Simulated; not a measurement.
# 2H-MoSTe monolayer in a perpendicular field

Wanted: the out-of-plane response of the 2H-MoSTe monolayer. A positive field points along +c.

Program: an electronic-structure code. Level of theory: plane-wave DFT, PBE-D3(BJ), built-in PAW (set soft_1); PAW set soft_1. Results are calculated unless marked as measured.

**1. The starting structure**

The cell holds 3 atoms: 1 Te, 1 Mo and 1 S. Its edges and angles: a = 3.365 Å, b = 3.365 Å, c = 37.999 Å, α = 90.0°, β = 90.0°, γ = 120.0°. Vacuum lies along c.

**2. Relaxation**

The starting cell is a guess, so the in-plane lattice and the atoms are relaxed first, with the slab cut off from its images along the normal.

File input.yaml:

```yaml
crystal:
  lattice:
    - [3.365, 0.0, 0.0]
    - [-1.6825, 2.9141754837, 0.0]
    - [0.0, 0.0, 37.999351553]
  atoms:
    - { symbol: Te, position: [0.3333333333, 0.6666666667, 0.4539551149] }
    - { symbol: Mo, position: [0.0, 0.0, 0.5065045491] }
    - { symbol: S, position: [0.3333333333, 0.6666666667, 0.5460448851] }
  periodic: [true, true, false]
kpoints:
  mp_grid: { grid: [12, 12, 1] }
hamiltonian:
  xc: pbe
  dispersion: d3bj
  pseudopotentials: { kind: paw, paw: { folder: soft_1 } }
scf:
  occupations: { method: fermi_dirac, width: 0.05 }
  convergence: { dr2_threshold: 1.0e-09 }
relax:
  f_tol: 0.004
  max_steps: 90
  cell: {}
output:
  write_potential: true
  write_density: true
  volumetric_format: npy
```

Run with:

```
dft run input.yaml --threads 2 --pin off --max-ram 3072MiB --backend cpu --events-out ev --progress --plain --runs-dir out
```

Numbers of over 12 decimals in the logs are rounded to 6 here.

Output:

```text
Warning: relax.cell: scf.convergence.dr2_threshold = 1e-9 eV is looser than the 1.64624868024e-10 eV advised for a relaxation that steers and ends on the stress (1e-10 eV for each atom of the cell: 3, times the square of relax.cell.stress_2d_tol = 0.05 N/m over 13.5 Å (the atoms' height at the walk's start and 5 Å past either face), 3.704e-2 GPa, over a crystal's default 0.05). What an SCF threshold leaves in a stress goes as its square root, and in the free energy as the threshold itself, and one threshold admits the most on a small cell: [figures from the program's tests cut] Set scf.convergence.dr2_threshold to 1.64624868024e-10 eV or tighter. [rest of the remark cut]
Engine: dft, aarch64-unknown-linux-gnu
Pseudopotentials: kind: paw
Pseudopotential: Te, paw, valence charge 16, recommended cutoff 420 eV (normal), soft_1/Te.paw
Pseudopotential: Mo, paw, valence charge 14, recommended cutoff 420 eV (normal), soft_1/Mo.paw
Pseudopotential: S, paw, valence charge 6, recommended cutoff 420 eV (normal), soft_1/S.paw
Functional definition: PBE
  parameter kappa = 0.804
  parameter beta = 0.066725
  exchange = pbe_x(kappa = kappa, mu = beta*pi^2/3)
  correlation = pbe_c(beta = beta)
Crystal: 3 atoms, lattice volume = 372.629 Å³
Basis set: ecut = 420 eV, 7363 PW (Γ), exchange–correlation on 48×48×512 points (8 copies of the dense FFT grid, shifted against one another)
Bands: 22, of which v1, the nominal top of the filled ones, is band 18 counted from 1 (17 counted from 0)
Symmetry: 6 space group operations
Space group: P3m1 (ITA 156), of the structure as read, at distance tolerance 7.2e-5 Å
k-points: 19 of 144 (time reversal used)
Non-local potential: Te, projectors of the file, l = 0: 2, l = 1: 2, l = 2: 2, l = 3: 1
Non-local potential: Mo, projectors of the file, l = 0: 3, l = 1: 2, l = 2: 2, l = 3: 1
Non-local potential: S, projectors of the file, l = 0: 2, l = 1: 2, l = 2: 1
PAW form: soft (Blöchl's): semilocal exchange-correlation on the pseudo side does not see the compensation charge
PAW one-centre angular grid: Te, 590 points (default); XC on 64 Gauss nodes
PAW one-centre angular grid: Mo, 590 points (default); XC on 64 Gauss nodes
PAW one-centre angular grid: S, 110 points (default); XC on 64 Gauss nodes
Initial density: superposition of atomic densities (neutral atoms: chi_scale 0, normalization atom)
Initial wavefunctions: pseudopotential atomic-orbital guess
Functional: x = pbe(κ = 0.804, μ = 0.219515), c = pbe(β = 0.066725)
SCF iter   1: F=—  HF=-12841.933035 eV  |F-HF|=—  |Δ(HF+E_count)|=         —  Δρ=2.89e-2  dr2=6.07e0  ethr=3.10e-3  ⟨swp⟩=18.6  Hψ=3945  notcnv=0
preconditioner: auto → Resta (q_TF=auto, 1.848 Å⁻¹)  ε∞=2.1  [insulator: Δε(μ)=1.405 eV  Ē_g=7.799 eV  σ=0.050 eV  W_gap=1.00  n_scr=22 (ndim 8)  ℏωp=8.2 eV  f_vac=0.793  D(μ)=0.00/eV (n_scr^D=0)  ε∞_Penn≈2.1  vacuum switching on, ρ_ref=4.4e-3 e/Å³]
SCF iter   2: F=—  HF=-12841.839183 eV  |F-HF|=—  |Δ(HF+E_count)|=   9.39e-2  Δρ=2.64e-2  dr2=1.26e1  ethr=3.10e-3  ⟨swp⟩=4.9  Hψ=1359  notcnv=0
preconditioner: auto → LDOS  [metal: Δε(μ)=0.046 eV  Ē_g=6.786 eV  σ=0.050 eV  W_gap=0.23  n_scr=22 (ndim 8)  ℏωp=8.2 eV  f_vac=0.795  D(μ)=1.63/eV (n_scr^D=10)  β→1.0]
SCF iter   3: F=—  HF=-12840.698479 eV  |F-HF|=—  |Δ(HF+E_count)|=    1.14e0  Δρ=5.73e-3  dr2=1.53e-1  ethr=3.10e-3  ⟨swp⟩=4.7  Hψ=1085  notcnv=0
SCF iter   4: F=—  HF=-12840.691473 eV  |F-HF|=—  |Δ(HF+E_count)|=   7.01e-3  Δρ=1.71e-3  dr2=3.40e-2  ethr=4.24e-4  ⟨swp⟩=4.6  Hψ=1244  notcnv=0
SCF iter   5: F=—  HF=-12840.697594 eV  |F-HF|=—  |Δ(HF+E_count)|=   6.12e-3  Δρ=1.91e-3  dr2=1.48e-1  ethr=9.44e-5  ⟨swp⟩=3.8  Hψ=949  notcnv=0  recentre
SCF iter   6: F=—  HF=-12840.687104 eV  |F-HF|=—  |Δ(HF+E_count)|=   1.05e-2  Δρ=6.31e-4  dr2=7.29e-3  ethr=9.44e-5  ⟨swp⟩=3.6  Hψ=778  notcnv=0
SCF iter   7: F=—  HF=-12840.686749 eV  |F-HF|=—  |Δ(HF+E_count)|=   3.55e-4  Δρ=1.88e-4  dr2=8.56e-5  ethr=2.03e-5  ⟨swp⟩=2.1  Hψ=664  notcnv=0
SCF iter   8: F=—  HF=-12840.686841 eV  |F-HF|=—  |Δ(HF+E_count)|=   9.17e-5  Δρ=5.46e-5  dr2=2.60e-5  ethr=2.38e-7  ⟨swp⟩=3.9  Hψ=1003  notcnv=0
SCF iter   9: F=—  HF=-12840.686848 eV  |F-HF|=—  |Δ(HF+E_count)|=   6.89e-6  Δρ=1.52e-5  dr2=1.75e-6  ethr=7.21e-8  ⟨swp⟩=2.3  Hψ=603  notcnv=0
SCF iter  10: F=—  HF=-12840.686842 eV  |F-HF|=—  |Δ(HF+E_count)|=   5.84e-6  Δρ=2.85e-6  dr2=5.70e-8  ethr=4.87e-9  ⟨swp⟩=3.7  Hψ=883  notcnv=0
SCF iter  11: F=—  HF=-12840.686842 eV  |F-HF|=—  |Δ(HF+E_count)|=   6.54e-9  Δρ=1.04e-6  dr2=7.91e-9  ethr=1.58e-10  ⟨swp⟩=3.8  Hψ=907  notcnv=0
SCF iter  12: F=-12840.686842 eV  HF=-12840.686842 eV  |F-HF|=4.63e-9  |Δ(HF+E_count)|=   1.04e-8  Δρ=2.47e-7  dr2=6.74e-10  ethr=2.78e-12  ⟨swp⟩=11.7  Hψ=3889  notcnv=0
SCF 1 converged in 12 iterations: F = -12840.686842 eV  dr2 = 6.74e-10
  greatest PAW one-centre occupation: 0.999 electrons in one spin orbital (limit 2), on the Mo atom at site 1 (counted from 0), in its partial waves of l = 0
relax step   1: F+E_penalty+E_count = -12840.68684197 eV  Δ(F+E_penalty+E_count) = +0.000e0 eV  max|allowed force component| = 1.147e0 eV/Å  Δτ_max = 0.0000 Å  P = -3.342 N/m  Ω = 372.629 Å³  fix = [c, alpha, beta]  reactions: c +0.000 N/m  (12 SCF iters, accepted)
Crystal: 3 atoms, lattice volume = 367.163 Å³
Basis set: ecut = 420 eV, 7291 PW (Γ), exchange–correlation on 48×48×512 points (8 copies of the dense FFT grid, shifted against one another)
Initial density: handed on by an earlier stage of this run
Initial wavefunctions: those handed on with the density
iter 1 solved again at ethr=5.69e-4 eV; its pass at ethr=3.10e-3 eV (dr2=2.05e-1 eV) is discarded
SCF iter   1: F=—  HF=-12840.551477 eV  |F-HF|=—  |Δ(HF+E_count)|=         —  Δρ=5.83e-3  dr2=2.08e-1  ethr=5.69e-4  ⟨swp⟩=2.0  Hψ=3980  notcnv=0
preconditioner: auto → Resta (q_TF=auto, 1.853 Å⁻¹)  ε∞=2.2  [insulator: Δε(μ)=0.852 eV  Ē_g=7.613 eV  σ=0.050 eV  W_gap=1.00  n_scr=22 (ndim 8)  ℏωp=8.2 eV  f_vac=0.808  D(μ)=0.00/eV (n_scr^D=0)  ε∞_Penn≈2.2  vacuum switching on, ρ_ref=4.2e-3 e/Å³]
SCF iter   2: F=—  HF=-12840.555385 eV  |F-HF|=—  |Δ(HF+E_count)|=   3.91e-3  Δρ=4.73e-3  dr2=2.26e-1  ethr=5.69e-4  ⟨swp⟩=3.7  Hψ=737  notcnv=0
SCF iter   3: F=—  HF=-12840.523015 eV  |F-HF|=—  |Δ(HF+E_count)|=   3.24e-2  Δρ=1.99e-3  dr2=8.89e-3  ethr=5.69e-4  ⟨swp⟩=3.2  Hψ=700  notcnv=0
SCF iter   4: F=—  HF=-12840.527490 eV  |F-HF|=—  |Δ(HF+E_count)|=   4.48e-3  Δρ=1.25e-3  dr2=2.28e-2  ethr=2.47e-5  ⟨swp⟩=3.3  Hψ=1129  notcnv=0
SCF iter   5: F=—  HF=-12840.525374 eV  |F-HF|=—  |Δ(HF+E_count)|=   2.12e-3  Δρ=6.08e-4  dr2=3.63e-3  ethr=2.47e-5  ⟨swp⟩=2.9  Hψ=599  notcnv=0
[...]
Crystal: 3 atoms, lattice volume = 365.498 Å³
Basis set: ecut = 420 eV, 7267 PW (Γ), exchange–correlation on 48×48×512 points (8 copies of the dense FFT grid, shifted against one another)
iter 1 solved again at ethr=3.47e-4 eV; its pass at ethr=3.10e-3 eV (dr2=1.25e-1 eV) is discarded
SCF iter   1: F=—  HF=-12840.781502 eV  |F-HF|=—  |Δ(HF+E_count)|=         —  Δρ=4.43e-3  dr2=1.21e-1  ethr=3.47e-4  ⟨swp⟩=2.1  Hψ=3718  notcnv=0
preconditioner: auto → Resta (q_TF=auto, 1.854 Å⁻¹)  ε∞=2.2  [insulator: Δε(μ)=1.215 eV  Ē_g=7.401 eV  σ=0.050 eV  W_gap=1.00  n_scr=22 (ndim 8)  ℏωp=8.2 eV  f_vac=0.799  D(μ)=0.00/eV (n_scr^D=0)  ε∞_Penn≈2.2  vacuum switching on, ρ_ref=4.0e-3 e/Å³]
SCF iter   2: F=—  HF=-12840.785867 eV  |F-HF|=—  |Δ(HF+E_count)|=   4.37e-3  Δρ=3.63e-3  dr2=1.68e-1  ethr=3.36e-4  ⟨swp⟩=4.3  Hψ=875  notcnv=0
SCF iter   3: F=—  HF=-12840.766613 eV  |F-HF|=—  |Δ(HF+E_count)|=   1.93e-2  Δρ=1.59e-3  dr2=8.59e-3  ethr=3.36e-4  ⟨swp⟩=3.5  Hψ=763  notcnv=0
SCF iter   4: F=—  HF=-12840.769429 eV  |F-HF|=—  |Δ(HF+E_count)|=   2.82e-3  Δρ=1.18e-3  dr2=3.22e-2  ethr=2.39e-5  ⟨swp⟩=3.5  Hψ=997  notcnv=0
SCF iter   5: F=—  HF=-12840.766885 eV  |F-HF|=—  |Δ(HF+E_count)|=   2.54e-3  Δρ=2.59e-4  dr2=2.96e-4  ethr=2.39e-5  ⟨swp⟩=2.6  Hψ=636  notcnv=0
SCF iter   6: F=—  HF=-12840.766849 eV  |F-HF|=—  |Δ(HF+E_count)|=   3.56e-5  Δρ=6.67e-5  dr2=2.42e-5  ethr=8.22e-7  ⟨swp⟩=4.0  Hψ=921  notcnv=0
SCF iter   7: F=—  HF=-12840.766807 eV  |F-HF|=—  |Δ(HF+E_count)|=   4.22e-5  Δρ=1.57e-5  dr2=1.83e-6  ethr=6.73e-8  ⟨swp⟩=2.6  Hψ=762  notcnv=0
SCF iter   8: F=—  HF=-12840.766804 eV  |F-HF|=—  |Δ(HF+E_count)|=   2.80e-6  Δρ=3.95e-6  dr2=1.04e-7  ethr=5.09e-9  ⟨swp⟩=3.7  Hψ=946  notcnv=0
SCF iter   9: F=—  HF=-12840.766804 eV  |F-HF|=—  |Δ(HF+E_count)|=   4.43e-9  Δρ=1.16e-6  dr2=7.13e-9  ethr=2.90e-10  ⟨swp⟩=3.9  Hψ=985  notcnv=0
SCF iter  10: F=-12840.766804 eV  HF=-12840.766804 eV  |F-HF|=6.57e-10  |Δ(HF+E_count)|=   2.28e-9  Δρ=2.61e-7  dr2=3.18e-10  ethr=2.78e-12  ⟨swp⟩=13.9  Hψ=3647  notcnv=0
SCF 3 converged in 10 iterations: F = -12840.766804 eV  dr2 = 3.18e-10
relax step   3: F+E_penalty+E_count = -12840.76680413 eV  Δ(F+E_penalty+E_count) = -7.996e-2 eV  max|allowed force component| = 2.759e-1 eV/Å  Δτ_max = 0.0499 Å  P = -0.698 N/m  Ω = 365.498 Å³  energy of the carried Pulay correction = +2.147e-4 eV  fix = [c, alpha, beta]  reactions: c -0.000 N/m  (10 SCF iters, accepted)
[...]
relax step   4: F+E_penalty+E_count = -12840.77077838 eV  Δ(F+E_penalty+E_count) = -3.974e-3 eV  max|allowed force component| = 4.497e-2 eV/Å  Δτ_max = 0.0183 Å  P = +0.071 N/m  Ω = 364.369 Å³  energy of the carried Pulay correction = +2.490e-4 eV  fix = [c, alpha, beta]  reactions: c +0.000 N/m  (9 SCF iters, accepted)
[...]
relax step   5: F+E_penalty+E_count = -12840.77087808 eV  Δ(F+E_penalty+E_count) = -9.970e-5 eV  max|allowed force component| = 3.123e-3 eV/Å  Δτ_max = 0.0030 Å  P = +0.001 N/m  Ω = 364.302 Å³  energy of the carried Pulay correction = +2.511e-4 eV  fix = [c, alpha, beta]  reactions: c +0.000 N/m  (8 SCF iters, accepted)
Initial wavefunctions: pseudopotential atomic-orbital guess (no wavefunctions were taken with the density)
iter 1 solved again at ethr=2.07e-7 eV; its pass at ethr=3.10e-3 eV (dr2=7.46e-5 eV) is discarded
SCF iter   1: F=—  HF=-12840.770660 eV  |F-HF|=—  |Δ(HF+E_count)|=         —  Δρ=1.21e-5  dr2=1.15e-7  ethr=2.07e-7  ⟨swp⟩=6.7  Hψ=5913  notcnv=0
preconditioner: auto → Resta (q_TF=auto, 1.855 Å⁻¹)  ε∞=2.2  [insulator: Δε(μ)=1.190 eV  Ē_g=7.401 eV  σ=0.050 eV  W_gap=1.00  n_scr=22 (ndim 8)  ℏωp=8.3 eV  f_vac=0.801  D(μ)=0.00/eV (n_scr^D=0)  ε∞_Penn≈2.2  vacuum switching on, ρ_ref=4.0e-3 e/Å³]
SCF iter   2: F=—  HF=-12840.770609 eV  |F-HF|=—  |Δ(HF+E_count)|=   5.07e-5  Δρ=5.62e-6  dr2=2.86e-8  ethr=3.18e-10  ⟨swp⟩=5.0  Hψ=1317  notcnv=0
SCF iter   3: F=—  HF=-12840.770609 eV  |F-HF|=—  |Δ(HF+E_count)|=   2.94e-8  Δρ=2.48e-6  dr2=7.27e-8  ethr=7.95e-11  ⟨swp⟩=3.6  Hψ=833  notcnv=0
SCF iter   4: F=—  HF=-12840.770609 eV  |F-HF|=—  |Δ(HF+E_count)|=  8.44e-10  Δρ=1.32e-6  dr2=3.15e-8  ethr=7.95e-11  ⟨swp⟩=2.9  Hψ=604  notcnv=0
SCF iter   5: F=—  HF=-12840.770609 eV  |F-HF|=—  |Δ(HF+E_count)|=   1.13e-9  Δρ=5.33e-7  dr2=3.60e-9  ethr=7.95e-11  ⟨swp⟩=1.5  Hψ=496  notcnv=0
SCF iter   6: F=-12840.770609 eV  HF=-12840.770609 eV  |F-HF|=8.37e-11  |Δ(HF+E_count)|=  2.71e-10  Δρ=2.16e-7  dr2=5.06e-10  ethr=2.78e-12  ⟨swp⟩=14.7  Hψ=3977  notcnv=0
SCF 6 converged in 6 iterations: F = -12840.770609 eV  dr2 = 5.06e-10
relax step   6: F+E_penalty+E_count = -12840.77060891 eV  Δ(F+E_penalty+E_count) = +2.692e-4 eV  max|allowed force component| = 2.992e-3 eV/Å  Δτ_max = 0.0000 Å  P = +0.002 N/m  Ω = 364.302 Å³  fix = [c, alpha, beta]  reactions: c +0.000 N/m  stress off target by 2.31e-3 N/m on what of the cell is left free  SCF on the basis re-selected at this cell (its energy is not comparable with the rows above)  (6 SCF iters)
basis re-selected at this cell: Δ(F+E_penalty+E_count) = +2.692e-4 eV, ΔP = +0.002 N/m vs the last step (what re-selecting the basis moved, of the pressure what is left beyond the Pulay correction that the steps carried, after the strain that the cell walked since its last selection, with what the two solves' SCF thresholds leave and, on support functions, any second-order correction that the steps lacked; it is no m [...]
SCF converged after 6 iterations
Free energy (F): -12840.770609 eV
Harris-Foulkes:  -12840.770609 eV  (|F-HF|=8.37e-11)
Internal energy: -12840.770608 eV  (E = F + TS)
E sigma→0 (E₀):  -12840.770608 eV
Entropy (-TS):   -0.000001 eV (-0.000 meV/atom)
Fermi energy:    -4.596255 eV
--- Per-component energies (eV) ---
  E_band       = -973.741585
  E_kinetic    = 701.013160
  E_local      = -99430.637994  (includes V_loc(G=0)·N_el)
  E_nonlocal   = 249.829861
  E_hartree    = 49238.598642
  E_xc         = -387.704513
  E_vxc        = -404.548636  (∫ρ·V_xc dr)
  E_paw        = -8492.455219  (= ΣΔE_a)
  E_vpaw       = -566.592619  (= ΣTr[D̂ρ^β])
  E_aug_tail   = 0.000137  (compensation charges beyond the density's cutoff)
  E_ewald      = 45281.667876
  E_disp       = -1.082559  (pairwise vdW)
  E_smearing   = -0.000001  (= −TS)
  E_closure    = 0.000000  (closes the sum)
  Σ components = -12840.770609   (vs F -12840.770609, Δ=0.00e0)
--- Forces (eV/Å), atoms counted from 1 ---
  atom   1  Te    -0.00000000    -0.00000000     0.00042646
  atom   2  Mo    -0.00000000     0.00000000     0.00256545
  atom   3  S      0.00000000    -0.00000000    -0.00299258
  max |Σ_I F_I| component: 6.62e-7 eV/Å
--- 2D stress c σ (N/m, compression-positive) ---
        0.002310       0.000000       0.000000
        0.000000       0.002310      -0.000000
        0.000000      -0.000000       0.000000
  P = ½ c Tr σ = 0.0023 N/m
--- Band table (eV; the first three rows and the last of 19) ---
  k-point 0: bands = [... 14 lower, -7.7560, -6.0867, -6.0867, -5.1640, -2.5561, -2.5561, -1.4239, -1.4239]
  k-point 1: bands = [... 14 lower, -7.5906, -6.2416, -6.1727, -5.1847, -2.6969, -2.5017, -2.0877, -1.5663]
  k-point 2: bands = [... 14 lower, -7.6793, -6.6333, -6.3011, -5.3850, -3.2159, -2.7022, -2.5857, -1.6856]
  k-point 18: bands = [... 14 lower, -8.5815, -8.3226, -7.2637, -5.4866, -3.9741, -3.0124, -2.2505, -0.8929]
  the weakly bound empty levels are not read free of the cell's end (no_gap_told)
--- Relaxed structure (5 steps of the walk, 4 accepted, 1 SCFs on fresh bases) ---
  F+E_penalty+E_count = -12840.77060891 eV   max|allowed force component| = 2.992e-3 eV/Å   (the final SCF, on the basis selected at the relaxed cell)
  cell:  # Å, volume = 364.3018 Å³
    - [3.327187, 0.0, 0]
    - [-1.663594, 2.881429, 0]
    - [0, 0, 37.999351553]
  atoms:
    - { symbol: Te, position: [0.333333, 0.666667, 0.455672] }
    - { symbol: Mo, position: [0, -3.700743415524894e-17, 0.505955] }
    - { symbol: S, position: [0.333333, 0.666667, 0.544878] }
```

The job ended after 84 s (2 threads of Arm Neoverse N1, shared host; peak memory 0.6 GiB).

Relaxation path:

```
step  energy less that of the first step (eV)  largest force component (eV/Å)  volume (Å³)
   1                                   0.0000                          1.1471       372.63
   2                                   0.1619                          2.9049       367.16
   3                                  -0.0800                          0.2759       365.50
   4                                  -0.0839                          0.0450       364.37
   5                                  -0.0840                          0.0031       364.30
  6*                                  -0.0838                          0.0030       364.30
```

Relaxation steps marked * repeat the geometry before them on a plane-wave basis chosen anew for their cell, so energy and pressure can jump there. Relaxation step 2 was tried and not accepted.

The run keeps the 6 symmetry operations that it works with, so distortions that break them were not tested.

```
cell as run  before  after  change
      a (Å)   3.365  3.327  -1.1 %
      b (Å)   3.365  3.327  -1.1 %
```

The atoms that moved most (Å, along periodic axes as changes of fractional coordinates times the final cell, across vacuum about the mean position):

```
atom     dx     dy      dz  length
 Te1  0.000  0.000   0.065   0.065
  S3  0.000  0.000  -0.044   0.044
 Mo2  0.000  0.000  -0.021   0.021
```

Final coordinates:

```cif
data_structure
_symmetry_space_group_name_H-M 'P 1'
_symmetry_Int_Tables_number 1
_cell_length_a 3.3272
_cell_length_b 3.3272
_cell_length_c 37.9994
_cell_angle_alpha 90.000
_cell_angle_beta 90.000
_cell_angle_gamma 120.000
_cell_volume 364.30
loop_
_atom_site_label
_atom_site_type_symbol
_atom_site_fract_x
_atom_site_fract_y
_atom_site_fract_z
_atom_site_occupancy
Te1 Te 0.33333 0.66667 0.45567 1
Mo2 Mo 0.00000 0.00000 0.50595 1
S3 S 0.33333 0.66667 0.54488 1
```

The lattice constant a goes from 3.365 to 3.327 Å.

(Continued in part 2 of 2.)

[Logs are printed without paths, hosts, clocks, repeated set-up lines and the standing remarks that a program may print on its own settings, such as how far it seeks lower states.]

[Hosts, paths, dates, database ids (printed as entryN), source tags and the programs' standing remarks are cut or masked in the printed files.]

[Maps of the electrostatic potential energy from the program leave out the sawtooth potential of an applied field or a dipole correction, so their vacuum need not be flat; planar profiles and work functions include it.]
